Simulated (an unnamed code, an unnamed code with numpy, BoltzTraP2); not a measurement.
# LuCuSe2 (invented, CuAu-ordered zincblende type): deformation potentials from strained cells, part 2 of 2

What does a small strain do to the gap and valleys of LuCuSe2 (invented, CuAu-ordered zincblende type)? The cell was relaxed beforehand at this level; its volume lies 24.7 % under that of the starting entry.

unnamed code; DFT PBEsol, scalar-relativistic, plane waves, PAW.

So far. Step 5 (Strained cell: uniform, -0.5 %): The pressure is 0.96 GPa.

### Step 9. Strained cell: along z, -0.5 %

The opposite sign, so that central differences cancel the even orders.

The cell differs from the one that the last finished run ended in (c 5.667 → 5.610 Å).

The input, input.yaml:

```yaml
crystal:
  lattice:
    - [4.2152658082, 0.0, 0.0]
    - [0.0, 4.2152658082, 0.0]
    - [0.0, 0.0, 5.610305516]
  atoms:
    - { symbol: Cu, position: [0.0, 0.0, 0.0] }
    - { symbol: Lu, position: [0.5, 0.5, 0.5] }
    - { symbol: Se, position: [0.0, 0.5, 0.2151130061] }
    - { symbol: Se, position: [0.5, 0.0, 0.7848869939] }
kpoints:
  mp_grid: { grid: [6, 6, 4] }
hamiltonian:
  xc: pbesol
scf:
  occupations: { method: gaussian, width: 0.01 }
  n_extra_bands: 8
output:
  forces: true
  stress: true
  eigenvalues: true
  eigenstates:
    kpoints:
      - [0.0, 0.0, 0.0]
      - [-0.333300357, 0.5, 0.0]
      - [0.5, -0.333300357, 0.0]
      - [0.0, 0.0, 0.5]
  write_potential: true
  volumetric_format: npy
relax:
  adjacent_minimum: "off"
  f_tol: 0.002
  max_steps: 30
```

The run is started by

```console
$ dft run input.yaml --threads 2 --pin off --max-ram 5120MiB --backend cpu --events-out ev --progress --plain --runs-dir out
```

Numbers of over 12 decimals in the logs are rounded to 6 here.

What it wrote:

```text
[...]
Crystal: 4 atoms, lattice volume = 99.687 Å³
Basis set: ecut = 420 eV, 1927 PW (Γ), exchange–correlation on 60×60×80 points (8 copies of the dense FFT grid, shifted against one another)
Bands: 46, of which v1, the nominal top of the filled ones, is band 38 counted from 1 (37 counted from 0)
Symmetry: 8 space group operations
[...]
k-point 29: bands = [... 34 lower, 7.5352, 7.6151, 7.7226, 8.2750, 11.4840, 11.4840, 12.9809, 12.9997, ... 4 higher]
--- Relaxed structure (3 steps of the walk, 3 accepted, 0 SCFs on fresh bases) ---
  F+E_penalty+E_count = -32052.42277017 eV   max|allowed force component| = 4.690e-5 eV/Å
  atoms:
    - { symbol: Cu, position: [0, 0.0, 0.0] }
    - { symbol: Lu, position: [0.5, 0.5, 0.5] }
    - { symbol: Se, position: [0, 0.5, 0.214721] }
    - { symbol: Se, position: [0.5, 0.0, 0.785279] }
[key lines of the parts left out:]
SCF converged after 6 iterations
Free energy (F): -32052.422770 eV
Fermi energy:    9.857251 eV
P = ⅓ Tr σ = 0.3015 GPa (3.015 kbar)
```

Wall time 7.8 s (2 threads of AMD EPYC 9R45, shared host); peak memory 0.51 GiB.

From the run's Fermi level; bands 1 to 38 are filled. Levels at the listed points:

```
     k1       k2   k3  band 36 (eV)  band 37 (eV)  band 38 (eV)  band 39 (eV)  band 40 (eV)  band 41 (eV)
      0        0    0         -1.19       -0.8931       -0.8931        0.5367         1.238         1.547
-0.3333      0.5    0        -2.005        -1.875        -1.337         1.006         1.391         1.559
    0.5  -0.3333    0        -2.005        -1.875        -1.337         1.006         1.391         1.559
      0        0  0.5        -1.365       -0.5367       -0.5367         1.683          2.87         3.021
```

### Step 10. Deformation potentials

Levels of different cells share no zero. Differences between bands need none; single edges are taken against the potential at the nuclei and a deep semicore band.

This step: DFT PBEsol, scalar-relativistic, plane waves, PAW (unnamed code with numpy post-processing).

Numbers from this step:

```
modulus for uniform scaling (Voigt)     : 61.8 GPa
conduction volume potential             : -5.56 eV, from the deepest semicore band
valence volume potential                : -4.161 eV, from the deepest semicore band
longitudinal constants                  : 89.6, 89.6, 71.5 GPa, along x, y and z of the run's Cartesian frame, ions relaxed
effective acoustic potentials           : 5.9, 4.26 eV, electrons and holes, as the scattering model takes them: the volume part, with a shear part where a uniaxial potential or b and d were obtained; below cubic symmetry the r.m.s. over the strain directions that were run, each counted once
bulk modulus                            : 61.6 GPa
volume deformation potential of the gap : -1.399 eV, dE_gap/dlnV
pressure coefficient of the gap         : 27.7 meV/GPa
```

Central differences at +-0.005; hydro per unit volume strain; mean over a degenerate set; potential at the nuclei: smooth potential under a Gaussian of 0.2 Å, mean over atoms; neither reference gives absolute potentials. Deformation, by row:

```
strain        band          point  kx (Å⁻¹)  ky (Å⁻¹)  kz (Å⁻¹)  dE/d(strain), from the electrostatic potential at the nuclei (eV)  the same from the deepest semicore band (eV)  lowest branch less the mean (eV)  highest branch less the mean (eV)
 hydro  conduction              Γ         0         0         0                                                             -2.852                                         -5.56                                 -                                  -
 hydro  conduction  (0.33,-0.5,0)    -0.497    -0.745         0                                                             -0.417                                        -3.124                                 -                                  -
 hydro     valence              Z         0         0    -0.557                                                             -1.453                                        -4.161                                 0                                  0
    xx  conduction              Γ         0         0         0                                                             -2.328                                        -5.004                                 -                                  -
    xx  conduction  (0.33,-0.5,0)    -0.497    -0.745         0                                                              1.172                                        -1.503                                 -                                  -
    xx  conduction  (0.33,-0.5,0)    -0.745    -0.497         0                                                             -1.954                                        -4.629                                 -                                  -
    xx     valence              Z         0         0    -0.557                                                             -2.168                                        -4.844                            -2.225                              2.225
    zz  conduction              Γ         0         0         0                                                             -3.899                                        -6.672                                 -                                  -
    zz  conduction  (0.33,-0.5,0)    -0.497    -0.745         0                                                             -0.468                                        -3.242                                 -                                  -
    zz     valence              Z         0         0    -0.557                                                             -0.025                                        -2.799                                 0                                  0
```

One per cent more volume, by uniform scaling, moves the gap of 1.05 eV by -14 meV.

### Step 11. Results

```
modulus for uniform scaling (Voigt)     : 61.8 GPa
conduction volume potential             : -5.56 eV, from the deepest semicore band
valence volume potential                : -4.161 eV, from the deepest semicore band
longitudinal constants                  : 89.6, 89.6, 71.5 GPa, along x, y and z of the run's Cartesian frame, ions relaxed
effective acoustic potentials           : 5.9, 4.26 eV, electrons and holes, as the scattering model takes them: the volume part, with a shear part where a uniaxial potential or b and d were obtained; below cubic symmetry the r.m.s. over the strain directions that were run, each counted once
bulk modulus                            : 61.6 GPa
volume deformation potential of the gap : -1.399 eV, dE_gap/dlnV
pressure coefficient of the gap         : 27.7 meV/GPa
```

In words: The gap changes by -1.40 eV per unit of uniform volume strain, and by 28 meV per GPa of hydrostatic pressure. Uniform shrinking of the cell opens the gap. Pressure strains the axes unevenly, so the pressure coefficient follows from the strain along each axis and is not the volume potential over the bulk modulus. Differences between bands need no reference. Shifts of a single edge depend on the reference, and neither one used here is absolute. Spin–orbit coupling is left out, which can shift and split bands of the heavier elements. The structure was built on a prototype and is not known to exist; its stability against other structures was not tested. Below cubic symmetry pressure strains the axes unequally, so the pressure coefficient is built from the potentials along the axes and differs from −a/B.

[Launcher and loader lines and one remark on files are left out of these logs.]

[Logs are printed without paths, hosts, clocks, repeated set-up lines and the standing remarks that a program may print on its own settings, such as how far it seeks lower states.]

[Hosts, paths, dates, database ids (printed as entryN), source tags and the programs' standing remarks are cut or masked in the printed files.]
